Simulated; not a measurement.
# Squeezing and shearing a frame of glassy nearly rigid carbon from 5000 K (123 atoms), part 3 of 4

Aim: relax a frame of glassy nearly rigid carbon from 5000 K (123 atoms), then change its volume and shape to read moduli from the stress.

Kohn-Sham DFT, RPBE, PAW (set soft_2), plane waves.

The cell: 123 C. The network of bonds at the start is that of the classical potential that made the cell. The Brillouin zone is sampled at Γ only.

So far. Step 6 (Volume +3 %): The relaxation converged after 9 steps, 0.236 eV below its start, with a largest force component of 0.043 eV/Å. Step 6 (Volume +3 %): Volume +3 %: the energy stands 0.511 eV above that of the reference, at a pressure of -4.38 GPa.

## (7) Volume -6 %

The relaxed cell is scaled to another volume.

Contents of input.yaml:

```yaml
crystal:
  lattice:
    - [10.36769, 0.26385, 0.04632]
    - [0.26385, 10.53846, 0.02876]
    - [0.04632, 0.02876, 10.70517]
  atoms:
    [... the 123 atom lines of step 4 ...]
kpoints:
  mp_grid: { grid: [1, 1, 1] }
hamiltonian:
  xc: rpbe
scf:
  occupations: { method: gaussian, width: 0.05 }
output:
  forces: true
  eigenvalues: true
  stress: true
relax:
  f_tol: 0.05
  max_steps: 70
```

Launch:

```
> dft run input.yaml --threads 4 --pin off --max-ram 8192MiB --backend cpu --events-out ev --progress --plain --runs-dir out
```

Numbers of over 12 decimals in the logs are rounded to 6 here.

The log of the run:

```text
[...]
Crystal: 123 atoms, lattice volume = 1168.866 Å³
Basis set: ecut = 420 eV, 22817 PW (Γ), exchange–correlation on 144×144×144 points (8 copies of the dense FFT grid, shifted against one another)
Bands: 369, of which v1, the nominal top of the filled ones, is band 246 counted from 1 (245 counted from 0)
Symmetry: 1 space group operations
[...]
k-points: 1
[...]
SCF iter   1: F=—  HF=-30930.337729 eV  |F-HF|=—  |Δ(HF+E_count)|=         —  Δρ=1.47e-2  dr2=6.27e0  ethr=1.77e-3  ⟨swp⟩=6.0  Hψ=1636  notcnv=0  defer=83
[...]
SCF iter   7: F=—  HF=-30929.546267 eV  |F-HF|=—  |Δ(HF+E_count)|=   5.87e-5  Δρ=9.07e-5  dr2=1.28e-4  ethr=2.18e-7  ⟨swp⟩=2.0  Hψ=440  notcnv=0  defer=116
SCF iter   8: F=-30929.546303 eV  HF=-30929.546304 eV  |F-HF|=1.26e-6  |Δ(HF+E_count)|=   3.67e-5  Δρ=3.69e-5  dr2=1.88e-5  ethr=1.27e-8  ⟨swp⟩=21.0  Hψ=2522  notcnv=0
SCF 1 converged in 8 iterations: F = -30929.546303 eV  dr2 = 1.88e-5
[...]
relax step   1: F+E_penalty+E_count = -30929.54630260 eV  Δ(F+E_penalty+E_count) = +0.000e0 eV  max|allowed force component| = 1.168e0 eV/Å  Δτ_max = 0.0000 Å  (8 SCF iters, dr2 threshold 6.25e-5 eV, accepted)
[...]
relax step   2: F+E_penalty+E_count = -30930.35025570 eV  Δ(F+E_penalty+E_count) = -8.040e-1 eV  max|allowed force component| = 5.641e-1 eV/Å  Δτ_max = 0.0809 Å  (6 SCF iters, dr2 threshold 8.53e-5 eV, accepted)
[...]
relax step   3: F+E_penalty+E_count = -30930.61870649 eV  Δ(F+E_penalty+E_count) = -2.685e-1 eV  max|allowed force component| = 3.725e-1 eV/Å  Δτ_max = 0.0710 Å  (8 SCF iters, dr2 threshold 1.99e-5 eV, accepted)
relax step   4: F+E_penalty+E_count = -30930.67989397 eV  Δ(F+E_penalty+E_count) = -6.119e-2 eV  max|allowed force component| = 3.746e-1 eV/Å  Δτ_max = 0.0263 Å  (7 SCF iters, dr2 threshold 3.24e-5 eV, accepted)
relax step   5: F+E_penalty+E_count = -30930.76904856 eV  Δ(F+E_penalty+E_count) = -8.915e-2 eV  max|allowed force component| = 5.614e-1 eV/Å  Δτ_max = 0.0594 Å  (7 SCF iters, dr2 threshold 6.12e-5 eV, accepted)
relax step   6: F+E_penalty+E_count = -30930.84928889 eV  Δ(F+E_penalty+E_count) = -8.024e-2 eV  max|allowed force component| = 6.096e-1 eV/Å  Δτ_max = 0.0791 Å  (6 SCF iters, dr2 threshold 1.00e-4 eV, accepted)
relax step   7: F+E_penalty+E_count = -30930.82332525 eV  Δ(F+E_penalty+E_count) = +2.596e-2 eV  max|allowed force component| = 9.414e-1 eV/Å  Δτ_max = 0.1582 Å  (7 SCF iters, dr2 threshold 1.00e-4 eV, rejected (line search))
relax step   8: F+E_penalty+E_count = -30930.94872710 eV  Δ(F+E_penalty+E_count) = -9.944e-2 eV  max|allowed force component| = 3.919e-1 eV/Å  Δτ_max = 0.0665 Å  (14 SCF iters, accepted)
relax step   9: F+E_penalty+E_count = -30930.85676659 eV  Δ(F+E_penalty+E_count) = +9.196e-2 eV  max|allowed force component| = 1.044e0 eV/Å  Δτ_max = 0.0969 Å  (9 SCF iters, dr2 threshold 6.35e-5 eV, rejected (line search))
relax step  10: F+E_penalty+E_count = -30930.97404723 eV  Δ(F+E_penalty+E_count) = -2.532e-2 eV  max|allowed force component| = 3.320e-1 eV/Å  Δτ_max = 0.0476 Å  (12 SCF iters, accepted)
relax step  11: F+E_penalty+E_count = -30930.96110726 eV  Δ(F+E_penalty+E_count) = +1.294e-2 eV  max|allowed force component| = 7.865e-1 eV/Å  Δτ_max = 0.0157 Å  (7 SCF iters, dr2 threshold 4.56e-5 eV, rejected (line search))
relax step  12: F+E_penalty+E_count = -30930.98238505 eV  Δ(F+E_penalty+E_count) = -8.338e-3 eV  max|allowed force component| = 7.913e-2 eV/Å  Δτ_max = 0.0078 Å  (10 SCF iters, accepted)
relax step  13: F+E_penalty+E_count = -30930.98356727 eV  Δ(F+E_penalty+E_count) = -1.182e-3 eV  max|allowed force component| = 7.007e-2 eV/Å  Δτ_max = 0.0058 Å  (11 SCF iters, accepted)
[...]
relax step  14: F+E_penalty+E_count = -30930.98417977 eV  Δ(F+E_penalty+E_count) = -6.125e-4 eV  max|allowed force component| = 4.033e-2 eV/Å  Δτ_max = 0.0048 Å  (11 SCF iters, accepted)
SCF converged after 11 iterations
Free energy (F): -30930.984180 eV
[...]
Internal energy: -30930.950108 eV  (E = F + TS)
E sigma→0 (E₀):  -30930.967144 eV
Entropy (-TS):   -0.034071 eV (-0.277 meV/atom)
Fermi energy:    6.302255 eV
[...]
Σ components = -30930.984180   (vs F -30930.984180, Δ=0.00e0)
--- Forces (eV/Å), atoms counted from 1 ---
  atom   1  C     -0.00369397     0.00206026     0.00388017
  atom   2  C      0.00189473    -0.00375337    -0.00078202
  atom   3  C     -0.00121303    -0.00225653     0.00599001
  atom   4  C     -0.00293518    -0.00312698    -0.00353965
[...]
atom 123  C      0.00349996    -0.00242486     0.00100069
  max |Σ_I F_I| component: 1.17e-4 eV/Å
--- Stress (GPa, compression-positive) ---
       10.945710       1.506283       0.760553
        1.506283       7.669690       0.829059
        0.760553       0.829060       9.182024
  P = ⅓ Tr σ = 9.2658 GPa (92.658 kbar)
--- Band table (eV) ---
[...]
--- Relaxed structure (14 steps of the walk, 11 accepted, 0 SCFs on fresh bases) ---
  F+E_penalty+E_count = -30930.98417977 eV   max|allowed force component| = 4.033e-2 eV/Å
  atoms:
    - { symbol: C, position: [0.552226, 0.051915, 0.240500] }
    - { symbol: C, position: [0.630974, 0.614226, 0.029100] }
    - { symbol: C, position: [0.282568, 0.348355, 0.377907] }
    - { symbol: C, position: [0.232389, 0.072434, 0.986816] }
[...]
- { symbol: C, position: [0.855670, 0.610568, 0.212419] }
```

It took 4.2 min on 4 threads of Arm Neoverse V1, shared host; peak memory 1.5 GiB; 16 min of CPU time.

The relaxation converged after 14 steps, 1.44 eV below its start, with a largest force component of 0.040 eV/Å.

Volume -6 %: the energy stands 2.01 eV above that of the reference, at a pressure of 9.27 GPa.

## (8) Volume +6 %

The relaxed cell is scaled to another volume.

input.yaml, the sections that differ from step 7:

```yaml
crystal:
  lattice:
    - [10.79133, 0.27463, 0.04822]
    - [0.27463, 10.96907, 0.02994]
    - [0.04822, 0.02994, 11.14259]
  atoms:
    [... the 123 atom lines of step 4 ...]
# kpoints, hamiltonian, scf, output, relax: as in step 7
```

The log of the run:

```text
[...]
Crystal: 123 atoms, lattice volume = 1318.083 Å³
Basis set: ecut = 420 eV, 25751 PW (Γ), exchange–correlation on 150×150×150 points (8 copies of the dense FFT grid, shifted against one another)
Bands: 369, of which v1, the nominal top of the filled ones, is band 246 counted from 1 (245 counted from 0)
Symmetry: 1 space group operations
[...]
k-points: 1
[...]
SCF iter   1: F=—  HF=-30930.822713 eV  |F-HF|=—  |Δ(HF+E_count)|=         —  Δρ=1.29e-2  dr2=5.61e0  ethr=1.77e-3  ⟨swp⟩=6.0  Hψ=1636  notcnv=0  defer=81
[...]
SCF iter   7: F=—  HF=-30930.139302 eV  |F-HF|=—  |Δ(HF+E_count)|=   6.65e-5  Δρ=9.30e-5  dr2=1.37e-4  ethr=2.32e-7  ⟨swp⟩=2.0  Hψ=440  notcnv=0  defer=116
SCF iter   8: F=-30930.139323 eV  HF=-30930.139337 eV  |F-HF|=1.43e-5  |Δ(HF+E_count)|=   3.52e-5  Δρ=4.35e-5  dr2=3.50e-5  ethr=1.27e-8  ⟨swp⟩=21.0  Hψ=2751  notcnv=0
SCF 1 converged in 8 iterations: F = -30930.139323 eV  dr2 = 3.50e-5
[...]
relax step   1: F+E_penalty+E_count = -30930.13932295 eV  Δ(F+E_penalty+E_count) = +0.000e0 eV  max|allowed force component| = 9.395e-1 eV/Å  Δτ_max = 0.0000 Å  (8 SCF iters, dr2 threshold 6.25e-5 eV, accepted)
[...]
relax step   2: F+E_penalty+E_count = -30930.76216964 eV  Δ(F+E_penalty+E_count) = -6.228e-1 eV  max|allowed force component| = 4.450e-1 eV/Å  Δτ_max = 0.0979 Å  (6 SCF iters, dr2 threshold 5.52e-5 eV, accepted)
[...]
relax step   3: F+E_penalty+E_count = -30930.89241615 eV  Δ(F+E_penalty+E_count) = -1.302e-1 eV  max|allowed force component| = 3.376e-1 eV/Å  Δτ_max = 0.0419 Å  (7 SCF iters, dr2 threshold 1.24e-5 eV, accepted)
relax step   4: F+E_penalty+E_count = -30930.93483240 eV  Δ(F+E_penalty+E_count) = -4.242e-2 eV  max|allowed force component| = 2.671e-1 eV/Å  Δτ_max = 0.0197 Å  (6 SCF iters, dr2 threshold 2.56e-5 eV, accepted)
relax step   5: F+E_penalty+E_count = -30930.95880480 eV  Δ(F+E_penalty+E_count) = -2.397e-2 eV  max|allowed force component| = 1.658e-1 eV/Å  Δτ_max = 0.0192 Å  (6 SCF iters, dr2 threshold 4.11e-5 eV, accepted)
relax step   6: F+E_penalty+E_count = -30930.97157409 eV  Δ(F+E_penalty+E_count) = -1.277e-2 eV  max|allowed force component| = 1.308e-1 eV/Å  Δτ_max = 0.0206 Å  (8 SCF iters, dr2 threshold 1.06e-5 eV, accepted)
relax step   7: F+E_penalty+E_count = -30930.97783665 eV  Δ(F+E_penalty+E_count) = -6.263e-3 eV  max|allowed force component| = 9.479e-2 eV/Å  Δτ_max = 0.0195 Å  (7 SCF iters, dr2 threshold 6.60e-6 eV, accepted)
relax step   8: F+E_penalty+E_count = -30930.98085898 eV  Δ(F+E_penalty+E_count) = -3.022e-3 eV  max|allowed force component| = 5.877e-2 eV/Å  Δτ_max = 0.0165 Å  (7 SCF iters, dr2 threshold 4.72e-6 eV, accepted)
[...]
relax step   9: F+E_penalty+E_count = -30930.98215175 eV  Δ(F+E_penalty+E_count) = -1.293e-3 eV  max|allowed force component| = 3.348e-2 eV/Å  Δτ_max = 0.0117 Å  (10 SCF iters, accepted)
SCF converged after 10 iterations
Free energy (F): -30930.982152 eV
[...]
Internal energy: -30930.981148 eV  (E = F + TS)
E sigma→0 (E₀):  -30930.981650 eV
Entropy (-TS):   -0.001003 eV (-0.008 meV/atom)
Fermi energy:    5.081577 eV
[...]
Σ components = -30930.982152   (vs F -30930.982152, Δ=0.00e0)
--- Forces (eV/Å), atoms counted from 1 ---
  atom   1  C      0.00253937    -0.00847886    -0.00022375
  atom   2  C      0.01252457    -0.00964778     0.00047810
  atom   3  C     -0.00457501     0.00282409    -0.00016215
  atom   4  C      0.00457429     0.00394016    -0.00112432
[...]
atom 123  C      0.00681151     0.00662987    -0.00339201
  max |Σ_I F_I| component: 9.76e-5 eV/Å
--- Stress (GPa, compression-positive) ---
       -9.978772      -1.161746      -0.036906
       -1.161746      -7.056771      -1.073414
       -0.036906      -1.073415      -8.176586
  P = ⅓ Tr σ = -8.4040 GPa (-84.040 kbar)
--- Band table (eV) ---
[...]
--- Relaxed structure (9 steps of the walk, 9 accepted, 0 SCFs on fresh bases) ---
  F+E_penalty+E_count = -30930.98215175 eV   max|allowed force component| = 3.348e-2 eV/Å
  atoms:
    - { symbol: C, position: [0.559574, 0.054173, 0.231251] }
    - { symbol: C, position: [0.634262, 0.605957, 0.036543] }
    - { symbol: C, position: [0.296335, 0.360724, 0.389902] }
    - { symbol: C, position: [0.229720, 0.063143, 0.983105] }
[...]
- { symbol: C, position: [0.867484, 0.610746, 0.210027] }
```

Wall time 2.8 min (4 threads); peak memory 1.6 GiB.

The relaxation converged after 9 steps, 0.843 eV below its start, with a largest force component of 0.033 eV/Å.

Volume +6 %: the energy stands 2.01 eV above that of the reference, at a pressure of -8.40 GPa.

## (9) Volume -10 %

The relaxed cell is scaled to another volume.

input.yaml, the sections that differ from step 8:

```yaml
crystal:
  lattice:
    - [10.2185, 0.26005, 0.04566]
    - [0.26005, 10.3868, 0.02835]
    - [0.04566, 0.02835, 10.55112]
  atoms:
    [... the 123 atom lines of step 4 ...]
# kpoints, hamiltonian, scf, output, relax: as in step 8
```

The log of the run:

```text
[...]
Crystal: 123 atoms, lattice volume = 1119.127 Å³
Basis set: ecut = 420 eV, 21879 PW (Γ), exchange–correlation on 144×144×144 points (8 copies of the dense FFT grid, shifted against one another)
Bands: 369, of which v1, the nominal top of the filled ones, is band 246 counted from 1 (245 counted from 0)
Symmetry: 1 space group operations
[...]
k-points: 1
[...]
SCF iter   1: F=—  HF=-30923.686249 eV  |F-HF|=—  |Δ(HF+E_count)|=         —  Δρ=1.55e-2  dr2=6.68e0  ethr=1.77e-3  ⟨swp⟩=7.0  Hψ=1881  notcnv=0  defer=88
[...]
SCF iter   7: F=—  HF=-30922.791871 eV  |F-HF|=—  |Δ(HF+E_count)|=   7.65e-5  Δρ=9.36e-5  dr2=1.22e-4  ethr=1.95e-7  ⟨swp⟩=2.0  Hψ=440  notcnv=0  defer=116
SCF iter   8: F=-30922.791910 eV  HF=-30922.791909 eV  |F-HF|=1.16e-6  |Δ(HF+E_count)|=   3.72e-5  Δρ=3.78e-5  dr2=1.78e-5  ethr=1.27e-8  ⟨swp⟩=20.0  Hψ=2561  notcnv=0
SCF 1 converged in 8 iterations: F = -30922.791910 eV  dr2 = 1.78e-5
[...]
relax step   1: F+E_penalty+E_count = -30922.79190978 eV  Δ(F+E_penalty+E_count) = +0.000e0 eV  max|allowed force component| = 2.093e0 eV/Å  Δτ_max = 0.0000 Å  (8 SCF iters, dr2 threshold 6.25e-5 eV, accepted)
[...]
relax step   2: F+E_penalty+E_count = -30925.16653423 eV  Δ(F+E_penalty+E_count) = -2.375e0 eV  max|allowed force component| = 1.003e0 eV/Å  Δτ_max = 0.1249 Å  (7 SCF iters, dr2 threshold 1.00e-4 eV, accepted)
[...]
relax step   3: F+E_penalty+E_count = -30926.15433526 eV  Δ(F+E_penalty+E_count) = -9.878e-1 eV  max|allowed force component| = 6.625e-1 eV/Å  Δτ_max = 0.1397 Å  (8 SCF iters, dr2 threshold 6.29e-5 eV, accepted)
relax step   4: F+E_penalty+E_count = -30926.36903464 eV  Δ(F+E_penalty+E_count) = -2.147e-1 eV  max|allowed force component| = 7.710e-1 eV/Å  Δτ_max = 0.0403 Å  (7 SCF iters, dr2 threshold 1.00e-4 eV, accepted)
relax step   5: F+E_penalty+E_count = -30926.73390548 eV  Δ(F+E_penalty+E_count) = -3.649e-1 eV  max|allowed force component| = 9.636e-1 eV/Å  Δτ_max = 0.1270 Å  (7 SCF iters, dr2 threshold 1.00e-4 eV, accepted)
relax step   6: F+E_penalty+E_count = -30926.91336603 eV  Δ(F+E_penalty+E_count) = -1.795e-1 eV  max|allowed force component| = 4.643e-1 eV/Å  Δτ_max = 0.0875 Å  (6 SCF iters, dr2 threshold 1.00e-4 eV, accepted)
relax step   7: F+E_penalty+E_count = -30927.03303987 eV  Δ(F+E_penalty+E_count) = -1.197e-1 eV  max|allowed force component| = 4.916e-1 eV/Å  Δτ_max = 0.0632 Å  (6 SCF iters, dr2 threshold 5.01e-5 eV, accepted)
relax step   8: F+E_penalty+E_count = -30927.07677449 eV  Δ(F+E_penalty+E_count) = -4.373e-2 eV  max|allowed force component| = 4.538e-1 eV/Å  Δτ_max = 0.0336 Å  (6 SCF iters, dr2 threshold 5.61e-5 eV, accepted)
relax step   9: F+E_penalty+E_count = -30927.12853765 eV  Δ(F+E_penalty+E_count) = -5.176e-2 eV  max|allowed force component| = 3.655e-1 eV/Å  Δτ_max = 0.0369 Å  (6 SCF iters, dr2 threshold 1.00e-4 eV, accepted)
relax step  10: F+E_penalty+E_count = -30927.26336221 eV  Δ(F+E_penalty+E_count) = -1.348e-1 eV  max|allowed force component| = 7.731e-1 eV/Å  Δτ_max = 0.1573 Å  (8 SCF iters, dr2 threshold 8.66e-5 eV, accepted)
relax step  11: F+E_penalty+E_count = -30927.28902351 eV  Δ(F+E_penalty+E_count) = -2.566e-2 eV  max|allowed force component| = 1.203e0 eV/Å  Δτ_max = 0.1301 Å  (8 SCF iters, dr2 threshold 1.00e-4 eV, accepted)
relax step  12: F+E_penalty+E_count = -30927.47642809 eV  Δ(F+E_penalty+E_count) = -1.874e-1 eV  max|allowed force component| = 5.393e-1 eV/Å  Δτ_max = 0.0633 Å  (6 SCF iters, dr2 threshold 1.00e-4 eV, accepted)
relax step  13: F+E_penalty+E_count = -30927.61024577 eV  Δ(F+E_penalty+E_count) = -1.338e-1 eV  max|allowed force component| = 7.450e-1 eV/Å  Δτ_max = 0.0808 Å  (6 SCF iters, dr2 threshold 5.84e-5 eV, accepted)
relax step  14: F+E_penalty+E_count = -30927.59879402 eV  Δ(F+E_penalty+E_count) = +1.145e-2 eV  max|allowed force component| = 1.660e0 eV/Å  Δτ_max = 0.1938 Å  (8 SCF iters, dr2 threshold 1.00e-4 eV, rejected (line search))
relax step  15: F+E_penalty+E_count = -30927.72701229 eV  Δ(F+E_penalty+E_count) = -1.168e-1 eV  max|allowed force component| = 4.831e-1 eV/Å  Δτ_max = 0.0770 Å  (11 SCF iters, accepted)
relax step  16: F+E_penalty+E_count = -30927.70091045 eV  Δ(F+E_penalty+E_count) = +2.610e-2 eV  max|allowed force component| = 1.536e0 eV/Å  Δτ_max = 0.0992 Å  (7 SCF iters, dr2 threshold 9.81e-5 eV, rejected (line search))
relax step  17: F+E_penalty+E_count = -30927.77806997 eV  Δ(F+E_penalty+E_count) = -5.106e-2 eV  max|allowed force component| = 4.712e-1 eV/Å  Δτ_max = 0.0491 Å  (11 SCF iters, accepted)
relax step  18: F+E_penalty+E_count = -30927.77774995 eV  Δ(F+E_penalty+E_count) = +3.200e-4 eV  max|allowed force component| = 9.952e-1 eV/Å  Δτ_max = 0.0247 Å  (6 SCF iters, dr2 threshold 9.34e-5 eV, rejected (line search))
relax step  19: F+E_penalty+E_count = -30927.78777869 eV  Δ(F+E_penalty+E_count) = -9.709e-3 eV  max|allowed force component| = 6.506e-2 eV/Å  Δτ_max = 0.0120 Å  (9 SCF iters, accepted)
relax step  20: F+E_penalty+E_count = -30927.79254498 eV  Δ(F+E_penalty+E_count) = -4.766e-3 eV  max|allowed force component| = 1.773e-1 eV/Å  Δτ_max = 0.0194 Å  (10 SCF iters, accepted)
relax step  21: F+E_penalty+E_count = -30927.79513024 eV  Δ(F+E_penalty+E_count) = -2.585e-3 eV  max|allowed force component| = 1.603e-1 eV/Å  Δτ_max = 0.0115 Å  (9 SCF iters, accepted)
relax step  22: F+E_penalty+E_count = -30927.79676307 eV  Δ(F+E_penalty+E_count) = -1.633e-3 eV  max|allowed force component| = 3.794e-2 eV/Å  Δτ_max = 0.0095 Å  (6 SCF iters, dr2 threshold 2.10e-5 eV, accepted)
[...]
relax step  23: F+E_penalty+E_count = -30927.79677238 eV  Δ(F+E_penalty+E_count) = -9.307e-6 eV  max|allowed force component| = 3.648e-2 eV/Å  Δτ_max = 0.0000 Å  (5 SCF iters, accepted)
SCF converged after 5 iterations
Free energy (F): -30927.796772 eV
[...]
Internal energy: -30927.783499 eV  (E = F + TS)
E sigma→0 (E₀):  -30927.790136 eV
Entropy (-TS):   -0.013273 eV (-0.108 meV/atom)
Fermi energy:    6.815835 eV
[...]
Σ components = -30927.796772   (vs F -30927.796772, Δ=0.00e0)
--- Forces (eV/Å), atoms counted from 1 ---
  atom   1  C      0.00062552     0.00760614     0.00789832
  atom   2  C     -0.00673500    -0.00762750     0.00391387
  atom   3  C      0.00320821    -0.00684021    -0.00447570
  atom   4  C      0.00409015    -0.00730688    -0.00010256
[...]
atom 123  C     -0.00772585     0.00614938    -0.00334425
  max |Σ_I F_I| component: 4.66e-5 eV/Å
--- Stress (GPa, compression-positive) ---
       17.592683       2.739125       1.511200
        2.739125      12.950933       1.480198
        1.511201       1.480199      12.364512
  P = ⅓ Tr σ = 14.3027 GPa (143.027 kbar)
--- Band table (eV) ---
[...]
--- Relaxed structure (23 steps of the walk, 20 accepted, 0 SCFs on fresh bases) ---
  F+E_penalty+E_count = -30927.79677238 eV   max|allowed force component| = 3.648e-2 eV/Å
  atoms:
    - { symbol: C, position: [0.529627, 0.057482, 0.265349] }
    - { symbol: C, position: [0.627566, 0.624729, 0.028724] }
    - { symbol: C, position: [0.278425, 0.332671, 0.370415] }
    - { symbol: C, position: [0.226172, 0.085598, 0.987939] }
[...]
- { symbol: C, position: [0.854575, 0.610755, 0.211263] }
```

It took 6.5 min on 4 threads; peak memory 1.4 GiB.

The relaxation converged after 23 steps, 5.00 eV below its start, with a largest force component of 0.036 eV/Å.

Volume -10 %: the energy stands 5.19 eV above that of the reference, at a pressure of 14.3 GPa.

(Part 3 of 4 ends here.)

[Logs are printed without paths, hosts, clocks, repeated set-up lines and the standing remarks that a program may print on its own settings, such as how far it seeks lower states.]

[Hosts, paths, dates, database ids (printed as entryN), source tags and the programs' standing remarks are cut or masked in the printed files.]
